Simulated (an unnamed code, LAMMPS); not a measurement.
# Hybrid functionals on glassy 63GeO2-37Al2O3 (mol %) (112 atoms), part 2 of 3

Aim: see how levels and forces of glassy 63GeO2-37Al2O3 (mol %) (112 atoms) change from semilocal to hybrid functionals, and at what cost.

unnamed code; Kohn-Sham DFT, PBE, PAW (set soft_2), plane waves.

The cell: 19 Ge, 22 Al and 71 O. The quench rate of 20 K/ps is many orders above laboratory rates. The starting topology of bonds comes from the classical model. Sampling is at Γ alone, for a cell whose shortest periodic width is 11 Å.

So far. Step 3 (Plane-wave single point): The r.m.s. force component of 1.2 eV/Å and the pressure of 10 GPa set the scale for the differences below.

**4. Functional HSE06**

HSE06 mixes in a quarter of exact exchange at short range, which counters self-interaction, at a higher cost.

This step: Kohn-Sham DFT, HSE06, PAW (set soft_2), plane waves (unnamed code).

The input, input.yaml:

```yaml
crystal:
  lattice:
    - [11.36008, 0.0, 0.0]
    - [0.0, 11.36008, 0.0]
    - [0.0, 0.0, 11.36008]
  atoms:
    [... the 112 atom lines of step 3 ...]
kpoints:
  mp_grid: { grid: [1, 1, 1] }
hamiltonian:
  xc: hse06
scf:
  occupations: { method: fixed }
output:
  forces: true
  stress: true
  populations: true
  dos:
    method: { smearing: { sigma: 0.08 } }
    de: 0.1
    projected: { site_lists: { Al: [Al], Ge: [Ge], O: [O] } }
  eigenvalues: true
```

On the command line:

```bash
dft run input.yaml --threads 4 --pin off --max-ram 8192MiB --backend cpu --events-out ev --progress --plain --runs-dir out
```

Log:

```text
Warning: output.stress: scf.convergence.dr2_threshold = 1e-7 eV (the SCF's general default) is looser than the 1.6e-9 eV advised for a printed stress (1e-10 eV for each atom of the cell: 112, of which 16 are counted). What an SCF threshold leaves in a stress goes as its square root, and in the free energy as the threshold itself, and one threshold admits the most on a small cell: [...]
Warning: output.stress: scf.exx.energy_threshold = 1e-6 eV is looser than the 1.6e-7 eV advised for a stress under a hybrid functional (1e-8 eV for each atom of the cell: 112, of which 16 are counted). Every SCF of the exchange loop can meet its threshold on dr2 while the loop round them stops early: [...]
exact exchange: scf.exx.singularity resolves to wigner_seitz, which cuts the screened interaction at the faces of the exchange supercell's Wigner-Seitz cell, so that each pair interacts once, at the shortest of its separations (the periodic images that this leaves out come, [...]
[...]
davidson cushion auto → on  (no smearing: the cushion is to keep the highest requested band from converging to the state above it; pin scf.eigensolver.cushion to override)
Crystal: 112 atoms, lattice volume = 1466.034 Å³
Basis set: ecut = 420 eV, 28545 PW (Γ), exchange–correlation on 160×160×160 points (8 copies of the dense FFT grid, shifted against one another)
Bands: 491, of which v1, the nominal top of the filled ones, is band 379 counted from 1 (378 counted from 0)
Symmetry: 1 space group operations
[...]
k-points: 1
[...]
SCF iter   1: F=—  HF=-133768.798284 eV  |F-HF|=—  |Δ(HF+E_count)|=         —  Δρ=2.71e-3  dr2=1.57e-1  ethr=1.77e-3  ⟨swp⟩=11.0  Hψ=2449  notcnv=0
[...]
SCF iter   5: F=-133768.819057 eV  HF=-133768.819027 eV  |F-HF|=2.96e-5  |Δ(HF+E_count)|=   5.83e-4  Δρ=1.18e-4  dr2=1.20e-4  ethr=1.58e-7  ⟨swp⟩=4.0  Hψ=1346  notcnv=0
SCF 1 stopped early in 5 iterations: F = -133768.819057 eV  dr2 = 1.20e-4
[...]
Exchange kernel: α = 0.2500, screened, ω = 0.2079 Å⁻¹, Wigner–Seitz truncation, v(0) = 960.5074 eV·Å³, q-mesh 1×1×1, nearest image of the exchange supercell L = 11.36 Å, pair-density grid 60×60×60, without the augmentation charges, whose exchange is taken in its separable form (sized by the pseudopotential files, [...]
Frozen-core exchange: fock
SCF iter   1: F=—  HF=-133787.889137 eV  |F-HF|=—  |Δ(HF+E_count)|=         —  Δρ=9.48e-3  dr2=7.74e-1  ethr=1.58e-7  ⟨swp⟩=11.0  Hψ=3127  notcnv=0
[...]
iter 6 solved again at ethr=9.56e-9 eV; its pass at ethr=1.58e-7 eV (dr2=7.24e-5 eV) is discarded
SCF iter   6: F=-133787.819449 eV  HF=-133787.819514 eV  |F-HF|=6.48e-5  |Δ(HF+E_count)|=   4.72e-4  Δρ=7.58e-5  dr2=1.25e-4  ethr=9.56e-9  ⟨swp⟩=3.0  Hψ=2505  notcnv=0
SCF 2 stopped early in 6 iterations: F = -133787.819449 eV  dr2 = 1.25e-4
  Residual-converged pass: ⟨swp⟩=4.0  Hψ=1349  notcnv=0  max |occ|·‖R‖ = 6.3e-6 eV (tolerance 6.7e-6 eV)  dr2=1.27e-4  dr2_onsite=4.65e-6  max |Δocc| = 0.0e0
hybrid outer 1: dexx = +3.217e-1 eV, tail = 1.14e-3 eV
[...]
Frozen-core exchange: fock
SCF iter   1: F=—  HF=-133787.819864 eV  |F-HF|=—  |Δ(HF+E_count)|=         —  Δρ=6.65e-5  dr2=5.62e-5  ethr=7.53e-7  ⟨swp⟩=5.0  Hψ=1193  notcnv=0
[...]
SCF iter   5: F=—  HF=-133787.819883 eV  |F-HF|=—  |Δ(HF+E_count)|=   1.04e-7  Δρ=1.90e-6  dr2=3.74e-8  ethr=1.13e-11  ⟨swp⟩=13.0  Hψ=1729  notcnv=0
SCF iter   6: F=-133787.819883 eV  HF=-133787.819883 eV  |F-HF|=6.02e-9  |Δ(HF+E_count)|=   6.98e-9  Δρ=7.06e-7  dr2=7.10e-9  ethr=7.36e-12 (applied; sched 4.72e-12)  ⟨swp⟩=3.0  Hψ=1350  notcnv=0
SCF 3 converged in 6 iterations: F = -133787.819883 eV  dr2 = 7.10e-9
[...]
hybrid outer 2: dexx = +1.353e-5 eV, tail = 1.26e-7 eV, Δε = 3.14e-3 eV (about 4.65e-5 eV left of the loop's levels), ΔF = 7.45e-3 eV/Å (tail 5.02e-4)
[...]
Frozen-core exchange: fock
SCF iter   1: F=—  HF=-133787.819883 eV  |F-HF|=—  |Δ(HF+E_count)|=         —  Δρ=1.35e-6  dr2=1.61e-8  ethr=8.33e-11  ⟨swp⟩=12.0  Hψ=1364  notcnv=0
[...]
SCF iter   2: F=-133787.819883 eV  HF=-133787.819883 eV  |F-HF|=2.21e-9  |Δ(HF+E_count)|=   3.55e-9  Δρ=4.88e-7  dr2=3.12e-9  ethr=6.65e-12 (applied; sched 1.93e-12)  ⟨swp⟩=3.0  Hψ=1221  notcnv=0
SCF 4 converged in 2 iterations: F = -133787.819883 eV  dr2 = 3.12e-9
[...]
hybrid SCF converged: 3 outer / 14 inner (+5 warm-up), last move |dexx| = 3.96e-9 eV, tail = 6.60e-9 eV
Stability not checked: this state was not tested for a lower state beside it, because the functional holds exact exchange (a hybrid, or Hartree-Fock), whose exchange loop this test does not read (fock_operator; see scf.lower_state_search)
Free energy (F): -133787.819883 eV
Frozen-core exchange: fock
[...]
Internal energy: -133787.819883 eV  (E = F + TS)
E sigma→0 (E₀):  -133787.819883 eV
Fermi energy:    3.662675 eV
[...]
Σ components = -133787.819883   (vs F -133787.819883, Δ=0.00e0)
--- Forces (eV/Å), atoms counted from 1 ---
  atom   1  Ge    -1.83282385    -2.02865839     1.82854198
  atom   2  Ge    -1.12117982    -1.28502875    -1.17725478
  atom   3  Ge     0.50031486    -0.42904138    -0.39004337
  atom   4  Ge    -0.60775862    -1.09169412     1.54110890
[...]
atom 112  O     -0.10039818    -0.32965120    -0.01117891
  max |Σ_I F_I| component: 1.08e-4 eV/Å
--- Stress (GPa, compression-positive) ---
        4.322057      -0.736362       0.706579
       -0.736366       3.519900       0.654962
        0.706590       0.654957       5.664799
  P = ⅓ Tr σ = 4.5023 GPa (45.023 kbar)
--- Band table (eV) ---
[...]
--- Löwdin populations: 112 sites ---
  site symbol       q [e]
     0     Ge     12.2629
     1     Ge     12.2523
     2     Ge     12.2702
[...]
111      O      6.8535
  spilling = 0.006486 (of n_electrons = 758.000000)
```

Elapsed: 11 min, on 4 threads of Arm Neoverse V2, shared host; peak memory 5.8 GiB.

The program notes that the exchange threshold is loose for the stress and the SCF threshold is loose for the stress.

Forces differ from the reference by 175 meV/Å r.m.s., 14 % of their size; the pressure by -5.7 GPa and the gap by +1.7 eV. It took 11 min and 19 cycles; the reference's time can't be set against it, since the two runs asked for unlike analyses.

Read from the output:

| Quantity | Value |
| --- | --- |
| free energy | -133787.8199 eV |
| free energy per atom | -1194.5341 eV/atom |
| SCF cycles | 19 |
| pressure | 4.502 GPa |
| r.m.s. force component | 1.182 eV/Å |
| longest force | 6.019 eV/Å |
| Fermi energy | 3.663 eV |
| gap (highest filled to lowest empty level) | 3.368 eV |
| spilling of the projection | 0.006486 |

Length of the force by element and coordination:

```tsv
element	coordination	atoms	mean length of the force (eV/Å)	spread	least	most
Al	all	22	2.05	1.16	0.304	5.40
Al	4	20	2.13	1.18	0.304	5.40
Al	5	2	1.28	0.199	1.08	1.48
Ge	all	19	1.92	0.916	0.593	3.41
Ge	4	18	1.89	0.931	0.593	3.41
Ge	5	1	2.49	0	2.49	2.49
O	all	71	1.69	0.905	0.345	6.02
O	2	46	1.82	1.05	0.345	6.02
O	3	25	1.46	0.449	0.728	2.24
```

Löwdin charges by element and coordination (they lack the spilled electrons, 0.044 e an atom on average):

```tsv
element	coordination	atoms	mean charge (e)	spread	least	most
Al	all	22	1.43	0.0218	1.37	1.47
Al	4	20	1.43	0.0167	1.40	1.47
Al	5	2	1.38	0.0147	1.37	1.40
Ge	all	19	1.73	0.0244	1.64	1.76
Ge	4	18	1.73	0.012	1.72	1.76
Ge	5	1	1.64	0	1.64	1.64
O	all	71	-0.837	0.0458	-0.932	-0.739
O	2	46	-0.839	0.0422	-0.932	-0.761
O	3	25	-0.833	0.0515	-0.904	-0.739
```

Density of states as counts of states in windows of 1 eV (from the Fermi level), total and the larger projections:

```tsv
from (eV)	to (eV)	total	O p	Ge p
-14	-12	0.0	0.0	0.0
-12	-11	2.0	1.2	0.0
-11	-10	9.9	6.0	0.4
-10	-9	10.1	6.4	0.4
-9	-8	12.9	8.7	0.7
-8	-7	28.5	21.3	2.7
-7	-6	40.4	31.3	4.3
-6	-5	46.7	37.8	3.6
-5	-4	53.7	45.9	2.5
-4	-3	65.2	59.6	1.4
-3	-2	79.4	75.3	0.8
-2	-1	57.3	55.0	0.4
-1	0	19.5	18.8	0.1
0	1	0.4	0.4	0.0
1	3	0.0	0.0	0.0
3	4	2.0	0.2	0.1
4	5	5.0	0.9	0.7
```

The curve was stored every 0.10 eV, coarse against its broadening of 0.08 eV, so these counts are rough.

With fixed occupations the program's Fermi level is the highest filled level; weight inside the gap is the broadening of levels at its edges.

Between -26 and -14 eV lie 159 more states.

The stored curve holds about 585 of the 758 electrons; the rest, give or take the few that broadening carries across the Fermi level, lie in deeper levels below its range.

The levels nearest the highest filled one (over half full), pooled over k-points and spins:

```tsv
level less the highest filled one (eV)	occupation
-0.675	2
-0.666	2
-0.623	2
-0.388	2
-0.303	2
0	2
3.37	0
4.50	0
4.80	0
5.04	0
5.26	0
5.61	0
```

**5. Functional r2SCAN (500 eV)**

The meta-GGA r2SCAN uses the kinetic energy density as well as the density and its gradient. Besides, the cutoff goes from 420 to 500 eV.

This step: Kohn-Sham DFT, r2SCAN, PAW (set soft_2), plane waves (unnamed code).

Changes to input.yaml since step 4:

```diff
@@ -10,3 +10,3 @@
 hamiltonian:
-  xc: hse06
+  xc: r2scan
 scf:
```

Log:

```text
[...]
Crystal: 112 atoms, lattice volume = 1466.034 Å³
Basis set: ecut = 500 eV, 37193 PW (Γ), exchange–correlation on 360×360×360 points (64 copies of the dense FFT grid, shifted against one another)
Bands: 491, of which v1, the nominal top of the filled ones, is band 379 counted from 1 (378 counted from 0)
Symmetry: 1 space group operations
[...]
k-points: 1
[...]
SCF iter   1: F=—  HF=-134079.957283 eV  |F-HF|=—  |Δ(HF+E_count)|=         —  Δρ=8.72e-3  dr2=9.51e-1  dr2_τ=7.14e0  ethr=1.77e-3  ⟨swp⟩=5.0  Hψ=1673  notcnv=0  defer=110
[...]
SCF iter   8: F=—  HF=-134082.473432 eV  |F-HF|=—  |Δ(HF+E_count)|=   1.75e-6  Δρ=6.64e-6  dr2=6.27e-7  dr2_τ=5.83e-8  ethr=5.46e-10  ⟨swp⟩=2.0  Hψ=668  notcnv=0  defer=107
SCF iter   9: F=-134082.473432 eV  HF=-134082.473432 eV  |F-HF|=4.19e-9  |Δ(HF+E_count)|=   2.90e-7  Δρ=2.50e-6  dr2=9.19e-8  dr2_τ=8.48e-9  ethr=1.32e-11  ⟨swp⟩=15.0  Hψ=2891  notcnv=0
SCF 1 converged in 9 iterations: F = -134082.473432 eV  dr2 = 9.19e-8
[...]
SCF converged after 9 iterations
Free energy (F): -134082.473432 eV
[...]
Internal energy: -134082.473432 eV  (E = F + TS)
E sigma→0 (E₀):  -134082.473432 eV
Fermi energy:    4.488653 eV
[...]
Σ components = -134082.473432   (vs F -134082.473432, Δ=0.00e0)
--- Forces (eV/Å), atoms counted from 1 ---
  atom   1  Ge    -1.85419203    -2.02023899     1.78255874
  atom   2  Ge    -1.13487352    -1.29231475    -1.14989544
  atom   3  Ge     0.44676806    -0.42862976    -0.36465465
  atom   4  Ge    -0.63971793    -1.05714059     1.51886755
[...]
atom 112  O     -0.09324981    -0.32440744    -0.01346737
  max |Σ_I F_I| component: 1.32e-4 eV/Å
--- Stress (GPa, compression-positive) ---
        4.371234      -0.782253       0.740709
       -0.782288       3.771524       0.668588
        0.740710       0.668602       5.819250
  P = ⅓ Tr σ = 4.6540 GPa (46.540 kbar)
--- Band table (eV) ---
[...]
--- Löwdin populations: 112 sites ---
  site symbol       q [e]
     0     Ge     12.2783
     1     Ge     12.2669
     2     Ge     12.2871
[...]
111      O      6.8475
  spilling = 0.006406 (of n_electrons = 758.000000)
```

Run time: 71 s. Hardware: 4 threads; peak memory 4.6 GiB.

Forces differ from the reference by 144 meV/Å r.m.s., 12 % of their size; the pressure by -5.6 GPa and the gap by +0.58 eV. It took 71 s and 9 cycles; the reference's time can't be set against it, since the two runs asked for unlike analyses.

**6. Functional LDA**

LDA has no gradient correction and tends to overbind.

This step: Kohn-Sham DFT, LDA, PAW (set soft_2), plane waves (unnamed code).

Changes to input.yaml since step 5:

```diff
@@ -10,3 +10,3 @@
 hamiltonian:
-  xc: r2scan
+  xc: lda
 scf:
```

Log:

```text
[...]
Crystal: 112 atoms, lattice volume = 1466.034 Å³
Basis set: ecut = 420 eV, 28545 PW (Γ)
Bands: 491, of which v1, the nominal top of the filled ones, is band 379 counted from 1 (378 counted from 0)
Symmetry: 1 space group operations
[...]
k-points: 1
[...]
SCF iter   1: F=—  HF=-130864.271548 eV  |F-HF|=—  |Δ(HF+E_count)|=         —  Δρ=1.46e-2  dr2=2.88e0  ethr=1.77e-3  ⟨swp⟩=5.0  Hψ=1673  notcnv=0  defer=110
[...]
SCF iter   9: F=—  HF=-130863.393687 eV  |F-HF|=—  |Δ(HF+E_count)|=   1.04e-7  Δρ=4.27e-6  dr2=2.82e-7  ethr=3.16e-10  ⟨swp⟩=2.0  Hψ=666  notcnv=0  defer=107
SCF iter  10: F=-130863.393687 eV  HF=-130863.393687 eV  |F-HF|=1.43e-8  |Δ(HF+E_count)|=   9.47e-8  Δρ=1.48e-6  dr2=4.20e-8  ethr=1.32e-11  ⟨swp⟩=15.0  Hψ=2759  notcnv=0
SCF 1 converged in 10 iterations: F = -130863.393687 eV  dr2 = 4.20e-8
[...]
SCF converged after 10 iterations
Free energy (F): -130863.393687 eV
[...]
Internal energy: -130863.393687 eV  (E = F + TS)
E sigma→0 (E₀):  -130863.393687 eV
Fermi energy:    4.494369 eV
[...]
Σ components = -130863.393687   (vs F -130863.393687, Δ=0.00e0)
--- Forces (eV/Å), atoms counted from 1 ---
  atom   1  Ge    -1.75649950    -1.93156649     1.73123236
  atom   2  Ge    -1.05013479    -1.22869848    -1.09474302
  atom   3  Ge     0.40603894    -0.43022738    -0.37228643
  atom   4  Ge    -0.57468889    -1.02168207     1.48310728
[...]
atom 112  O     -0.03900384    -0.31547794    -0.02274891
  max |Σ_I F_I| component: 6.90e-5 eV/Å
--- Stress (GPa, compression-positive) ---
        1.509423      -0.812362       0.679108
       -0.812362       0.891245       0.632185
        0.679108       0.632185       2.697137
  P = ⅓ Tr σ = 1.6993 GPa (16.993 kbar)
--- Band table (eV) ---
[...]
--- Löwdin populations: 112 sites ---
  site symbol       q [e]
     0     Ge     12.4029
     1     Ge     12.3912
     2     Ge     12.4150
[...]
111      O      6.7840
  spilling = 0.006381 (of n_electrons = 758.000000)
```

The job ended after 32 s (4 threads; peak memory 2.1 GiB; 2 min of CPU time).

Forces differ from the reference by 181 meV/Å r.m.s., 15 % of their size; the pressure by -8.5 GPa and the gap by -0.10 eV.

**7. Functional PBE0**

PBE0 mixes in a quarter of exact exchange at all ranges.

This step: Kohn-Sham DFT, PBE0, PAW (set soft_2), plane waves (unnamed code).

Changes to input.yaml since step 6:

```diff
@@ -10,3 +10,3 @@
 hamiltonian:
-  xc: lda
+  xc: pbe0
 scf:
```

Log:

```text
[...]
Crystal: 112 atoms, lattice volume = 1466.034 Å³
Basis set: ecut = 420 eV, 28545 PW (Γ), exchange–correlation on 160×160×160 points (8 copies of the dense FFT grid, shifted against one another)
Bands: 491, of which v1, the nominal top of the filled ones, is band 379 counted from 1 (378 counted from 0)
Symmetry: 1 space group operations
[...]
k-points: 1
[...]
SCF iter   1: F=—  HF=-133768.808004 eV  |F-HF|=—  |Δ(HF+E_count)|=         —  Δρ=2.71e-3  dr2=1.57e-1  ethr=1.77e-3  ⟨swp⟩=11.0  Hψ=2449  notcnv=0
[...]
SCF iter   5: F=-133768.828531 eV  HF=-133768.828501 eV  |F-HF|=3.00e-5  |Δ(HF+E_count)|=   5.86e-4  Δρ=1.18e-4  dr2=1.20e-4  ethr=1.57e-7  ⟨swp⟩=4.0  Hψ=1346  notcnv=0
SCF 1 stopped early in 5 iterations: F = -133768.828531 eV  dr2 = 1.20e-4
[...]
Frozen-core exchange: fock
SCF iter   1: F=—  HF=-133797.739252 eV  |F-HF|=—  |Δ(HF+E_count)|=         —  Δρ=8.97e-3  dr2=7.07e-1  ethr=1.59e-7  ⟨swp⟩=11.0  Hψ=3125  notcnv=0
[...]
SCF iter   6: F=-133797.795328 eV  HF=-133797.795370 eV  |F-HF|=4.22e-5  |Δ(HF+E_count)|=   5.47e-4  Δρ=6.56e-5  dr2=8.23e-5  ethr=6.74e-9  ⟨swp⟩=3.0  Hψ=2547  notcnv=0
SCF 2 stopped early in 6 iterations: F = -133797.795328 eV  dr2 = 8.23e-5
[...]
hybrid outer 1: dexx = +4.131e-1 eV, tail = 1.21e-3 eV
Frozen-core exchange: fock
SCF iter   1: F=—  HF=-133797.796216 eV  |F-HF|=—  |Δ(HF+E_count)|=         —  Δρ=7.41e-5  dr2=6.24e-5  ethr=7.97e-7  ⟨swp⟩=5.0  Hψ=1195  notcnv=0
[...]
SCF iter   5: F=—  HF=-133797.796232 eV  |F-HF|=—  |Δ(HF+E_count)|=   2.05e-7  Δρ=2.02e-6  dr2=4.09e-8  ethr=1.44e-11  ⟨swp⟩=12.0  Hψ=1689  notcnv=0
SCF iter   6: F=-133797.796232 eV  HF=-133797.796232 eV  |F-HF|=4.42e-9  |Δ(HF+E_count)|=   8.53e-9  Δρ=6.32e-7  dr2=6.61e-9  ethr=7.31e-12 (applied; sched 4.65e-12)  ⟨swp⟩=3.0  Hψ=1319  notcnv=0
SCF 3 converged in 6 iterations: F = -133797.796232 eV  dr2 = 6.61e-9
[...]
Frozen-core exchange: fock
SCF iter   1: F=—  HF=-133797.796233 eV  |F-HF|=—  |Δ(HF+E_count)|=         —  Δρ=1.45e-6  dr2=1.80e-8  ethr=9.67e-11  ⟨swp⟩=11.0  Hψ=1352  notcnv=0
[...]
SCF iter   2: F=-133797.796233 eV  HF=-133797.796233 eV  |F-HF|=1.37e-9  |Δ(HF+E_count)|=   2.91e-9  Δρ=4.60e-7  dr2=2.78e-9  ethr=3.28e-12 (applied; sched 1.90e-12)  ⟨swp⟩=4.0  Hψ=1328  notcnv=0
SCF 4 converged in 2 iterations: F = -133797.796233 eV  dr2 = 2.78e-9
[...]
Free energy (F): -133797.796233 eV
Frozen-core exchange: fock
[...]
Internal energy: -133797.796233 eV  (E = F + TS)
E sigma→0 (E₀):  -133797.796233 eV
Fermi energy:    3.254960 eV
[...]
Σ components = -133797.796233   (vs F -133797.796233, Δ=2.91e-11)
--- Forces (eV/Å), atoms counted from 1 ---
  atom   1  Ge    -1.83539049    -2.03156908     1.82733555
  atom   2  Ge    -1.12187332    -1.28761751    -1.17764850
  atom   3  Ge     0.49949811    -0.43100317    -0.38842275
  atom   4  Ge    -0.60731611    -1.08972370     1.54396016
[...]
atom 112  O     -0.09736260    -0.33493218    -0.01363045
  max |Σ_I F_I| component: 2.00e-4 eV/Å
--- Stress (GPa, compression-positive) ---
        4.235672      -0.733525       0.701906
       -0.733532       3.437543       0.653806
        0.701923       0.653800       5.585458
  P = ⅓ Tr σ = 4.4196 GPa (44.196 kbar)
--- Band table (eV) ---
[...]
--- Löwdin populations: 112 sites ---
  site symbol       q [e]
     0     Ge     12.2631
     1     Ge     12.2527
     2     Ge     12.2708
[...]
111      O      6.8532
  spilling = 0.006478 (of n_electrons = 758.000000)
```

The job ended after 11 min (4 threads; peak memory 5.8 GiB).

Forces differ from the reference by 176 meV/Å r.m.s., 14 % of their size; the pressure by -5.8 GPa and the gap by +2.5 eV. It took 11 min and 19 cycles; the reference's time can't be set against it, since the two runs asked for unlike analyses.

**8. Functional PBEsol**

PBEsol restores the gradient expansion of exchange for slowly varying densities and usually gives shorter bonds in solids than PBE.

This step: Kohn-Sham DFT, PBEsol, PAW (set soft_2), plane waves (unnamed code).

Changes to input.yaml since step 7:

```diff
@@ -10,3 +10,3 @@
 hamiltonian:
-  xc: pbe0
+  xc: pbesol
 scf:
```

Log:

```text
[...]
Crystal: 112 atoms, lattice volume = 1466.034 Å³
Basis set: ecut = 420 eV, 28545 PW (Γ), exchange–correlation on 160×160×160 points (8 copies of the dense FFT grid, shifted against one another)
Bands: 491, of which v1, the nominal top of the filled ones, is band 379 counted from 1 (378 counted from 0)
Symmetry: 1 space group operations
[...]
k-points: 1
[...]
SCF iter   1: F=—  HF=-132229.876494 eV  |F-HF|=—  |Δ(HF+E_count)|=         —  Δρ=1.25e-2  dr2=1.85e0  ethr=1.77e-3  ⟨swp⟩=5.0  Hψ=1670  notcnv=0  defer=110
[...]
SCF iter   9: F=—  HF=-132229.345530 eV  |F-HF|=—  |Δ(HF+E_count)|=   3.87e-7  Δρ=3.02e-6  dr2=1.35e-7  ethr=2.24e-10  ⟨swp⟩=2.0  Hψ=662  notcnv=0  defer=108
SCF iter  10: F=-132229.345530 eV  HF=-132229.345530 eV  |F-HF|=3.06e-8  |Δ(HF+E_count)|=   1.84e-7  Δρ=1.19e-6  dr2=2.33e-8  ethr=1.32e-11  ⟨swp⟩=17.0  Hψ=2473  notcnv=0
SCF 1 converged in 10 iterations: F = -132229.345530 eV  dr2 = 2.33e-8
[...]
SCF converged after 10 iterations
Free energy (F): -132229.345530 eV
[...]
Internal energy: -132229.345530 eV  (E = F + TS)
E sigma→0 (E₀):  -132229.345530 eV
Fermi energy:    4.762969 eV
[...]
Σ components = -132229.345530   (vs F -132229.345530, Δ=0.00e0)
--- Forces (eV/Å), atoms counted from 1 ---
  atom   1  Ge    -1.85969441    -1.94245766     1.71674995
  atom   2  Ge    -1.13041897    -1.28656879    -1.07385421
  atom   3  Ge     0.32899755    -0.46952081    -0.36112118
  atom   4  Ge    -0.62364722    -0.94774553     1.43496812
[...]
atom 112  O     -0.06278899    -0.39624309    -0.06304065
  max |Σ_I F_I| component: 7.43e-5 eV/Å
--- Stress (GPa, compression-positive) ---
        6.054279      -0.934844       0.737923
       -0.934848       5.712698       0.674718
        0.737931       0.674715       7.371372
  P = ⅓ Tr σ = 6.3794 GPa (63.794 kbar)
--- Band table (eV) ---
[...]
--- Löwdin populations: 112 sites ---
  site symbol       q [e]
     0     Ge     12.3795
     1     Ge     12.3678
     2     Ge     12.3910
[...]
111      O      6.7971
  spilling = 0.006372 (of n_electrons = 758.000000)
```

It took 31 s on 4 threads; peak memory 2.2 GiB.

Forces differ from the reference by 89 meV/Å r.m.s., 7.3 % of their size; the pressure by -3.9 GPa and the gap by -0.049 eV.

[end of part 2 of 3]

[Logs are printed without paths, hosts, clocks, repeated set-up lines and the standing remarks that a program may print on its own settings, such as how far it seeks lower states.]

[Hosts, paths, dates, database ids (printed as entryN), source tags and the programs' standing remarks are cut or masked in the printed files.]
